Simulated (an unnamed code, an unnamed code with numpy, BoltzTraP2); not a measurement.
# Band extrema and thermoelectric coefficients of KLiF2 (invented, started as alpha-NaFeO2), part 3 of 3

How do electrons and holes move in KLiF2 (invented, started as alpha-NaFeO2)? Find the band edges, their curvature and the transport coefficients against doping.

unnamed code; DFT LDA, scalar-relativistic, plane waves, PAW.

So far, gap on the ground-state mesh (eV): step 2 (a first look on a coarse mesh) 6.31; step 3 (rough relaxation) 6.79; step 4 (relaxing the structure) 6.79; step 5 (tighter thresholds) 6.79; step 9 (effective masses) 6.79.

### Step 10. Boltzmann transport at constant relaxation time

Boltzmann transport with one relaxation time: doping only moves the chemical potential, and τ drops out of the Seebeck and Hall coefficients.

This step: DFT LDA, scalar-relativistic, plane waves, PAW (unnamed code with numpy post-processing).

This step gave:

```yaml
hole_density_of_states_mass_at_300_k: 3.53 m_e, all valleys
electron_density_of_states_mass_at_300_k: 0.648 m_e, all valleys; rough where light
gap_used: 6.792 eV
```

Rigid bands, constant relaxation time; rows that the mesh does not resolve are left out; y agrees with x. Transport, by row, the first 40 of 48 rows:

| T (K) | doping (cm^-3, + holes) | mu - E_VBM (eV) | S x (uV/K) | S z (uV/K) | sigma/tau x (1/(Ω m s)) | sigma/tau z (1/(Ω m s)) | kappa_e/tau x (W/(m K s)) | kappa_e/tau z (W/(m K s)) | S² sigma/tau x (W/(m K² s)) | S² sigma/tau z (W/(m K² s)) | R_H, B along z (cm³/C) | Lorenz number (1e-8 V²/K²) | conductivity mass (m_e) | minority/majority carriers | mean S with tau ~ 1/DOS (uV/K) |
| --- | --- | --- | --- | --- | --- | --- | --- | --- | --- | --- | --- | --- | --- | --- | --- |
| 300 | -1.00e21 | 7.292 | -23.3 | -13.4 | 4.41e19 | 1.97e19 | 3.22e14 | 1.40e14 | 2.40e10 | 3.55e9 | -0.00624 | 2.42 | 0.783 | 5.20e-124 | -6.3 |
| 300 | -3.00e20 | 7.03 | -46 | -41.1 | 1.42e19 | 8.04e18 | 1.00e14 | 5.60e13 | 3.01e10 | 1.36e10 | -0.0208 | 2.35 | 0.696 | 4.30e-119 | -26.5 |
| 300 | -1.00e20 | 6.906 | -87.1 | -84 | 4.89e18 | 2.95e18 | 3.24e13 | 1.92e13 | 3.71e10 | 2.08e10 | -0.0624 | 2.2 | 0.664 | 1.60e-116 | -57.8 |
| 300 | -3.00e19 | 6.833 | -160.6 | -157.9 | 1.49e18 | 9.22e17 | 9.02e12 | 5.45e12 | 3.85e10 | 2.30e10 | -0.208 | 2 | 0.648 | 9.00e-115 | -121.7 |
| 300 | -1.00e19 | 6.792 | -244.4 | -241.9 | 5.01e17 | 3.11e17 | 2.88e12 | 1.75e12 | 2.99e10 | 1.82e10 | -0.624 | 1.91 | 0.644 | 1.30e-113 | -200.1 |
| 300 | -3.00e18 | 6.756 | -344.1 | -341.6 | 1.50e17 | 9.38e16 | 8.47e11 | 5.16e11 | 1.78e10 | 1.10e10 | -2.08 | 1.87 | 0.642 | 1.80e-112 | -297.2 |
| 300 | -1.00e18 | 6.726 | -437.6 | -435.1 | 5.02e16 | 3.13e16 | 2.81e11 | 1.71e11 | 9.61e9 | 5.93e9 | -6.24 | 1.85 | 0.642 | 1.70e-111 | -389.9 |
| 300 | -1.00e17 | 6.666 | -635.4 | -632.9 | 5.02e15 | 3.13e15 | 2.80e10 | 1.71e10 | 2.03e9 | 1.26e9 | -62.4 | 1.85 | 0.642 | 1.70e-109 | -587.4 |
| 300 | 1.00e17 | 0.1918 | 942.3 | 926.8 | 6.30e14 | 1.40e15 | 6.60e9 | 1.54e10 | 5.60e8 | 1.21e9 | 61.6 | 3.58 | 3.17 | 1.70e-109 | 766.9 |
| 300 | 1.00e18 | 0.1322 | 744 | 728.6 | 6.30e15 | 1.40e16 | 6.60e10 | 1.54e11 | 3.49e9 | 7.45e9 | 6.16 | 3.57 | 3.17 | 1.70e-111 | 568.6 |
| 300 | 3.00e18 | 0.1037 | 649.7 | 634.4 | 1.89e16 | 4.20e16 | 1.98e11 | 4.60e11 | 7.98e9 | 1.69e10 | 2.05 | 3.57 | 3.18 | 1.90e-112 | 474.1 |
| 300 | 1.00e19 | 0.0724 | 547.2 | 532.1 | 6.29e16 | 1.40e17 | 6.56e11 | 1.53e12 | 1.88e10 | 3.95e10 | 0.615 | 3.57 | 3.19 | 1.70e-113 | 371.1 |
| 300 | 3.00e19 | 0.0434 | 455.9 | 441.6 | 1.88e17 | 4.14e17 | 1.94e12 | 4.52e12 | 3.90e10 | 8.08e10 | 0.204 | 3.55 | 3.21 | 1.90e-114 | 278.6 |
| 300 | 1.00e20 | 0.0105 | 363 | 351.2 | 6.13e17 | 1.34e18 | 6.22e12 | 1.44e13 | 8.08e10 | 1.65e11 | 0.0608 | 3.49 | 3.3 | 1.60e-115 | 181.8 |
| 300 | 3.00e20 | -0.0218 | 291.8 | 286 | 1.77e18 | 3.74e18 | 1.67e13 | 3.79e13 | 1.51e11 | 3.06e11 | 0.0198 | 3.27 | 3.48 | 1.50e-116 | 103.5 |
| 300 | 1.00e21 | -0.0607 | 229.6 | 233.8 | 5.46e18 | 1.13e19 | 4.28e13 | 9.00e13 | 2.88e11 | 6.15e11 | 0.00557 | 2.64 | 3.81 | 1.00e-117 | 38.3 |
| 600 | -1.00e21 | 7.285 | -47.1 | -25 | 4.39e19 | 1.90e19 | 6.35e14 | 2.44e14 | 9.72e10 | 1.19e10 | -0.00624 | 2.36 | 0.792 | 9.30e-62 | -13.8 |
| 600 | -3.00e20 | 7.021 | -88.5 | -78.2 | 1.41e19 | 7.78e18 | 1.88e14 | 9.68e13 | 1.10e11 | 4.76e10 | -0.0208 | 2.19 | 0.705 | 5.10e-59 | -53.7 |
| 600 | -1.00e20 | 6.886 | -152.5 | -145.1 | 4.82e18 | 2.84e18 | 5.94e13 | 3.25e13 | 1.12e11 | 5.97e10 | -0.0625 | 2.02 | 0.677 | 2.10e-57 | -110.3 |
| 600 | -3.00e19 | 6.794 | -242.6 | -236.1 | 1.46e18 | 8.79e17 | 1.71e13 | 9.53e12 | 8.62e10 | 4.90e10 | -0.208 | 1.91 | 0.666 | 4.20e-56 | -195.4 |
| 600 | -1.00e19 | 6.728 | -332.9 | -326.8 | 4.90e17 | 2.96e17 | 5.59e12 | 3.14e12 | 5.43e10 | 3.16e10 | -0.625 | 1.87 | 0.662 | 4.50e-55 | -283.7 |
| 600 | -3.00e18 | 6.662 | -435.1 | -429.1 | 1.47e17 | 8.91e16 | 1.67e12 | 9.37e11 | 2.79e10 | 1.64e10 | -2.08 | 1.85 | 0.661 | 5.30e-54 | -385.1 |
| 600 | -1.00e18 | 6.604 | -529.4 | -523.4 | 4.91e16 | 2.97e16 | 5.54e11 | 3.12e11 | 1.38e10 | 8.14e9 | -6.25 | 1.85 | 0.661 | 4.90e-53 | -479.1 |
| 600 | -1.00e17 | 6.485 | -727.6 | -721.6 | 4.91e15 | 2.97e15 | 5.54e10 | 3.12e10 | 2.60e9 | 1.55e9 | -62.5 | 1.85 | 0.661 | 4.90e-51 | -677.2 |
| 600 | 1.00e17 | 0.4953 | 1125 | 1110 | 4.48e14 | 9.12e14 | 4.94e9 | 8.44e9 | 5.67e8 | 1.13e9 | 41.5 | 1.69 | 4.67 | 4.90e-51 | 943.1 |
| 600 | 1.00e18 | 0.3762 | 926.2 | 912.1 | 4.48e15 | 9.12e15 | 4.94e10 | 8.43e10 | 3.84e9 | 7.59e9 | 4.15 | 1.69 | 4.68 | 4.90e-53 | 744.7 |
| 600 | 3.00e18 | 0.3194 | 831.5 | 817.5 | 1.34e16 | 2.74e16 | 1.48e11 | 2.53e11 | 9.29e9 | 1.83e10 | 1.38 | 1.69 | 4.68 | 5.40e-54 | 650.1 |
| 600 | 1.00e19 | 0.2571 | 727.8 | 713.8 | 4.48e16 | 9.12e16 | 4.94e11 | 8.42e11 | 2.37e10 | 4.65e10 | 0.415 | 1.69 | 4.68 | 4.90e-55 | 546.5 |
| 600 | 3.00e19 | 0.2002 | 633.4 | 619.3 | 1.34e17 | 2.73e17 | 1.48e12 | 2.52e12 | 5.39e10 | 1.05e11 | 0.138 | 1.68 | 4.68 | 5.40e-56 | 452.2 |
| 600 | 1.00e20 | 0.1377 | 530.3 | 516.3 | 4.47e17 | 9.09e17 | 4.89e12 | 8.31e12 | 1.26e11 | 2.42e11 | 0.0412 | 1.67 | 4.69 | 4.90e-57 | 350 |
| 600 | 3.00e20 | 0.0801 | 437.3 | 423.4 | 1.33e18 | 2.70e18 | 1.44e13 | 2.43e13 | 2.55e11 | 4.85e11 | 0.0135 | 1.65 | 4.72 | 5.30e-58 | 259.4 |
| 600 | 1.00e21 | 0.0153 | 338.5 | 324.6 | 4.36e18 | 8.81e18 | 4.54e13 | 7.49e13 | 4.99e11 | 9.29e11 | 0.00383 | 1.58 | 4.82 | 4.60e-59 | 168.8 |
| 900 | -1.00e21 | 7.272 | -72.4 | -36.5 | 4.35e19 | 1.79e19 | 9.66e14 | 3.04e14 | 2.28e11 | 2.38e10 | -0.00625 | 2.37 | 0.806 | 8.00e-41 | -23.6 |
| 900 | -3.00e20 | 7.003 | -125.8 | -107.8 | 1.39e19 | 7.39e18 | 2.72e14 | 1.20e14 | 2.20e11 | 8.58e10 | -0.0208 | 2.1 | 0.72 | 8.50e-39 | -79.2 |
| 900 | -1.00e20 | 6.854 | -200.2 | -186.3 | 4.75e18 | 2.68e18 | 8.64e13 | 4.12e13 | 1.90e11 | 9.31e10 | -0.0625 | 1.95 | 0.694 | 1.80e-37 | -149.8 |
| 900 | -3.00e19 | 6.736 | -295.7 | -283.3 | 1.44e18 | 8.29e17 | 2.52e13 | 1.23e13 | 1.26e11 | 6.65e10 | -0.208 | 1.88 | 0.685 | 2.70e-36 | -242.8 |
| 900 | -1.00e19 | 6.643 | -387.9 | -375.8 | 4.81e17 | 2.79e17 | 8.34e12 | 4.10e12 | 7.23e10 | 3.94e10 | -0.625 | 1.86 | 0.682 | 2.70e-35 | -334.1 |
| 900 | -3.00e18 | 6.547 | -490.7 | -478.8 | 1.44e17 | 8.39e16 | 2.49e12 | 1.23e12 | 3.48e10 | 1.92e10 | -2.08 | 1.85 | 0.681 | 3.10e-34 | -436.6 |
| 900 | -1.00e18 | 6.461 | -585.1 | -573.3 | 4.81e16 | 2.80e16 | 8.30e11 | 4.10e11 | 1.65e10 | 9.20e9 | -6.25 | 1.85 | 0.68 | 2.80e-33 | -530.9 |
| 900 | -1.00e17 | 6.282 | -783.4 | -771.6 | 4.81e15 | 2.80e15 | 8.30e10 | 4.10e10 | 2.95e9 | 1.67e9 | -62.5 | 1.85 | 0.68 | 2.80e-31 | -729.1 |

Mean of the diagonal. The Seebeck coefficient by p-type doping:

| p-type doping (cm^-3) | 300 K (μV/K) | 600 K (μV/K) | 900 K (μV/K) |
| --- | --- | --- | --- |
| 1.0e17 | 937 | 1120 | 1168 |
| 1.0e18 | 739 | 922 | 970 |
| 3.0e18 | 645 | 827 | 875 |
| 1.0e19 | 542 | 723 | 772 |
| 3.0e19 | 451 | 629 | 677 |
| 1.0e20 | 359 | 526 | 573 |
| 3.0e20 | 290 | 433 | 479 |
| 1.0e21 | 231 | 334 | 376 |

Table of density of states by energy, zero at the valence-band maximum; read off at these points:

| energy (eV) | density of states (states/eV/cell) |
| --- | --- |
| -1.50 | 7.52 |
| -1.25 | 3.09 |
| -1.00 | 5.44 |
| -0.75 | 6.19 |
| -0.50 | 7.89 |
| -0.25 | 13.2 |
| 0.00 | 0.079 |
| 0.25 | 0 |
| 0.50 | 0 |
| 0.75 | 0 |
| 1.00 | 0 |
| 1.25 | 0 |
| 1.50 | 0 |
| 1.75 | 0 |
| 2.00 | 0 |
| 2.25 | 0 |
| 2.50 | 0 |
| 2.75 | 0 |
| 3.00 | 0 |
| 3.25 | 0 |
| 3.50 | 0 |
| 3.75 | 0 |
| 4.00 | 0 |
| 4.25 | 0 |
| 4.50 | 0 |
| 4.75 | 0 |
| 5.00 | 0 |
| 5.25 | 0 |
| 5.50 | 0 |
| 5.75 | 0 |
| 6.00 | 0 |
| 6.25 | 0 |
| 6.50 | 0 |
| 6.75 | 5.0e-4 |
| 7.00 | 0.086 |
| 7.25 | 0.153 |
| 7.50 | 0.254 |
| 7.75 | 1.13 |
| 8.00 | 1.26 |
| 8.25 | 1.52 |

Settings: bands on 18×18×18 points, 3242 star functions (5 a point), sums on 120×120×120; no shift of the gap.

The thermal density-of-states mass of electrons, 0.65 mₑ, agrees with 0.64 mₑ from the curvature and the valley count.

### Step 11. The same bands in BoltzTraP2

BoltzTraP2 reads the same dense bands, as an independent check.

This step: DFT LDA, scalar-relativistic, plane waves, PAW; rigid bands, constant relaxation time (BoltzTraP2 26.3.1).

Launch:

```sh
> btp2 -vv -n 2 interpolate -m 5 -e -0.19 -E 0.19 boltztrap.boltztrap
> btp2 -vv -n 2 integrate interpolation.bt2 250:800:250
```

Numbers of over 12 decimals in the logs are rounded to 6 here.

The log of the run:

```text
[... loader messages cut ...]
INFO    │ successfully loaded a VASP calculation
INFO    │ Fermi energy: 0.209128
INFO    │ Number of independent second-order linear response tensors: 2
INFO    │ Nvalence (before BANDANA) = 26.0
INFO    │ BANDANA output
INFO    │ 7 0.00582949 0.035402 True
INFO    │ 8 0.019263 0.067243 True
INFO    │ 9 0.030668 0.069519 True
INFO    │ 10 0.043756 0.076996 True
INFO    │ 11 0.062214 0.077160 True
INFO    │ 12 0.067679 0.084333 True
INFO    │ 13 0.333923 0.444614 True
INFO    │ Nvalence (after BANDANA chops off low and high lying bands) = 12.0
INFO    │ there are 580 irreducible k points in the input
INFO    │ 2900 irreducible k points have been requested
INFO    │ 12 unique rotations
INFO    │ 34800 total k points in the sphere
INFO    │ 3060 irreducible k points have been generated
INFO    │ the interpolation took 1.02 s
INFO    │ about to save the results to <dir>
INFO    │ saving the results took 0.105 s
INFO    │ successfully loaded a BT2 calculation
INFO    │ Fermi energy: 0.209128
INFO    │ sucessfully loaded interpolation.bt2
INFO    │ rebuilding the bands took 0.73 s
INFO    │ computing the DOS took 0.528 s
INFO    │ smoothing the DOS took 0.000653 s
INFO    │ Temperatures: [250. 500. 750.]
INFO    │ Fermi level from DFT: 0.209128
INFO    │ Refined Fermi level: 0.209176
INFO    │ Intrinsic chemical potential for each T: [0.209176 0.209176 0.209176]
INFO    │ Chemical potentials: [0.02782071 0.02821625 0.02861179 0.02900733 0.02940287 0.02979841
INFO    │  ...
INFO    │ computing the FD moments took 0.311 s
INFO    │ trace output file: interpolation.trace
INFO    │ conductivity/seebeck output file: interpolation.condtens
INFO    │ Hall coefficient output file: interpolation.halltens
INFO    │ JSON output file: interpolation.btj
```

The job ended after 6.1 s (2 threads of Arm Neoverse V2, shared host; peak memory 0.67 GiB).

Resolved: 1.6 or more steps of the interpolation mesh to the thermal or Fermi wavevector, and some 400 points in the thermal shell; interpolated between the rows of .condtens and .halltens to the stated doping; y agrees with x. Transport, by row:

| T (K) | doping (cm^-3, + holes) | mu - E_VBM (eV) | S x (uV/K) | S z (uV/K) | sigma/tau x (1/(Ω m s)) | sigma/tau z (1/(Ω m s)) | kappa_e/tau x (W/(m K s)) | kappa_e/tau z (W/(m K s)) | R_H xyz, B along z (cm³/C) | resolved by the mesh |
| --- | --- | --- | --- | --- | --- | --- | --- | --- | --- | --- |
| 250 | -1.00e21 | 7.293 | -18.4 | -10.5 | 4.21e19 | 1.97e19 | 2.82e14 | 1.18e14 | -0.00655 | yes |
| 250 | -3.00e20 | 7.031 | -36.8 | -32.6 | 1.45e19 | 8.10e18 | 8.10e13 | 4.70e13 | -0.0204 | yes |
| 250 | -1.00e20 | 6.908 | -72.9 | -69.9 | 4.95e18 | 3.04e18 | 2.77e13 | 1.66e13 | -0.0618 | no |
| 250 | -3.00e19 | 6.837 | -144.7 | -143.7 | 1.46e18 | 9.13e17 | 7.87e12 | 4.75e12 | -0.214 | no |
| 250 | -1.00e19 | 6.799 | -219.9 | -221.1 | 4.88e17 | 3.02e17 | 2.53e12 | 1.54e12 | -0.644 | no |
| 250 | -1.00e18 | 6.742 | -408.4 | -409.8 | 4.95e16 | 3.05e16 | 2.45e11 | 1.50e11 | -6.35 | no |
| 250 | 1.00e18 | 0.0988 | 677.7 | 653.2 | 6.89e15 | 1.61e16 | 6.08e10 | 1.46e11 | 6.29 | yes |
| 250 | 1.00e19 | 0.0487 | 482 | 458.1 | 6.87e16 | 1.60e17 | 6.11e11 | 1.46e12 | 0.627 | yes |
| 250 | 3.00e19 | 0.0241 | 392.4 | 370 | 2.05e17 | 4.69e17 | 1.82e12 | 4.35e12 | 0.208 | yes |
| 250 | 1.00e20 | -0.0049 | 305 | 287.2 | 6.66e17 | 1.48e18 | 5.92e12 | 1.40e13 | 0.062 | yes |
| 250 | 3.00e20 | -0.0346 | 245.5 | 237 | 1.89e18 | 3.98e18 | 1.61e13 | 3.74e13 | 0.0203 | yes |
| 250 | 1.00e21 | -0.0708 | 200.9 | 208.4 | 5.73e18 | 1.16e19 | 3.99e13 | 8.63e13 | 0.00577 | yes |
| 500 | -1.00e21 | 7.288 | -39.2 | -21.2 | 4.38e19 | 1.92e19 | 5.36e14 | 2.14e14 | -0.00627 | yes |
| 500 | -3.00e20 | 7.024 | -74.9 | -65.6 | 1.41e19 | 7.88e18 | 1.60e14 | 8.56e13 | -0.0209 | yes |
| 500 | -1.00e20 | 6.894 | -133.1 | -126.9 | 4.86e18 | 2.91e18 | 5.03e13 | 2.84e13 | -0.0623 | yes |
| 500 | -3.00e19 | 6.809 | -220.9 | -216.4 | 1.47e18 | 8.98e17 | 1.43e13 | 8.21e12 | -0.209 | yes |
| 500 | -1.00e19 | 6.751 | -309.8 | -306 | 4.90e17 | 3.00e17 | 4.69e12 | 2.70e12 | -0.63 | yes |
| 500 | -1.00e18 | 6.647 | -505.2 | -501.9 | 4.90e16 | 3.01e16 | 4.65e11 | 2.69e11 | -6.3 | yes |
| 500 | 1.00e18 | 0.2901 | 891.8 | 881.3 | 4.86e15 | 1.02e16 | 5.32e10 | 1.01e11 | 4.85 | yes |
| 500 | 1.00e19 | 0.1908 | 693.8 | 683.2 | 4.85e16 | 1.02e17 | 5.35e11 | 1.01e12 | 0.484 | yes |
| 500 | 3.00e19 | 0.1434 | 599.6 | 589 | 1.46e17 | 3.04e17 | 1.60e12 | 3.01e12 | 0.161 | yes |
| 500 | 1.00e20 | 0.0911 | 497.3 | 487 | 4.83e17 | 1.01e18 | 5.26e12 | 9.82e12 | 0.0479 | yes |
| 500 | 3.00e20 | 0.0426 | 406.4 | 396.6 | 1.43e18 | 2.98e18 | 1.53e13 | 2.80e13 | 0.0157 | yes |
| 500 | 1.00e21 | -0.0125 | 312.1 | 303.2 | 4.65e18 | 9.60e18 | 4.63e13 | 8.17e13 | 0.00442 | yes |
| 750 | -1.00e21 | 7.279 | -59.3 | -30.7 | 4.37e19 | 1.84e19 | 7.96e14 | 2.79e14 | -0.00625 | yes |
| 750 | -3.00e20 | 7.013 | -107.9 | -93.4 | 1.40e19 | 7.60e18 | 2.29e14 | 1.11e14 | -0.0209 | yes |
| 750 | -1.00e20 | 6.872 | -178 | -167.1 | 4.78e18 | 2.78e18 | 7.25e13 | 3.74e13 | -0.0625 | yes |
| 750 | -3.00e19 | 6.766 | -271.7 | -262.4 | 1.45e18 | 8.59e17 | 2.10e13 | 1.10e13 | -0.209 | yes |
| 750 | -1.00e19 | 6.687 | -363.2 | -354.5 | 4.84e17 | 2.88e17 | 6.92e12 | 3.66e12 | -0.627 | yes |
| 750 | -1.00e18 | 6.535 | -560.1 | -551.7 | 4.84e16 | 2.89e16 | 6.87e11 | 3.64e11 | -6.27 | yes |
| 750 | 1.00e18 | 0.51 | 957 | 938.9 | 4.09e15 | 8.00e15 | 4.48e10 | 6.99e10 | 3.29 | yes |
| 750 | 1.00e19 | 0.3612 | 759 | 740.6 | 4.09e16 | 8.00e16 | 4.56e11 | 7.04e11 | 0.329 | yes |
| 750 | 3.00e19 | 0.2901 | 664.4 | 646 | 1.23e17 | 2.40e17 | 1.37e12 | 2.11e12 | 0.109 | yes |
| 750 | 1.00e20 | 0.2121 | 560.9 | 542.5 | 4.09e17 | 7.98e17 | 4.56e12 | 7.00e12 | 0.0327 | yes |
| 750 | 3.00e20 | 0.1405 | 466.9 | 448.4 | 1.22e18 | 2.38e18 | 1.36e13 | 2.07e13 | 0.0107 | yes |
| 750 | 1.00e21 | 0.0606 | 365.3 | 346.6 | 4.03e18 | 7.82e18 | 4.40e13 | 6.66e13 | 0.00307 | yes |

### Step 12. Summary of results

| Item | Value |
| --- | --- |
| gap | 6.792 eV, direct |
| valence-band maximum | Γ |
| conduction-band minimum | Γ |
| electron masses (mₑ) | 0.55, 0.553, 0.862 |
| hole masses (mₑ) | 0.694, 4.33, 4.56 |
| Seebeck coefficient at 300 K, n-type 1e19 cm⁻³ (x, y, z) | -244, -244, -242 µV/K |
| Seebeck coefficient at 300 K, p-type 1e19 cm⁻³ (x, y, z) | 547, 547, 532 µV/K |

KLiF2 (invented, started as alpha-NaFeO2) has a direct gap of 6.79 eV at this level, from Γ to Γ, with conductivity masses of 0.63 mₑ (from the curvature) for electrons and 1.6 mₑ for holes. The conduction valley is anisotropic: its heaviest mass is 1.6 times its lightest. At 1e20 cm⁻³ and 300 K the power factor over τ is larger for holes, by a factor of 3.4; equal relaxation times are assumed, which favours heavy bands. Between 1e17 and 1e18 cm⁻³ the Seebeck coefficient of holes falls by 198 µV/K, the (k/e) ln 10 = 198 µV/K a decade of a non-degenerate gas. At 300 K and 1e18 cm⁻³ the holes give a Lorenz number of 3.57e-8 V²/K², against 1.86e-8 for one parabolic band: non-parabolic or further bands raise it, and so does an edge that the interpolation resolves poorly, so the value is rough. Holes in wide-gap halides tend to trap themselves and hop, and such crystals are hard to dope, so the p-type rows are formal. Semilocal functionals usually give gaps that are too small, and light masses that are too light along with them. The structure was built on a prototype and is not known to exist; its stability against other structures was not tested. Principal masses come from a fit over all directions and scatter against single directions by up to about 15 % where the bands are not parabolic. Heavy hole masses rest on level differences of a few meV, which the changing plane-wave count disturbs at this cutoff; they can be off by a quarter.

[Launcher and loader lines and one remark on files are left out of these logs.]

[Logs are printed without paths, hosts, clocks, repeated set-up lines and the standing remarks that a program may print on its own settings, such as how far it seeks lower states.]

[Hosts, paths, dates, database ids (printed as entryN), source tags and the programs' standing remarks are cut or masked in the printed files.]
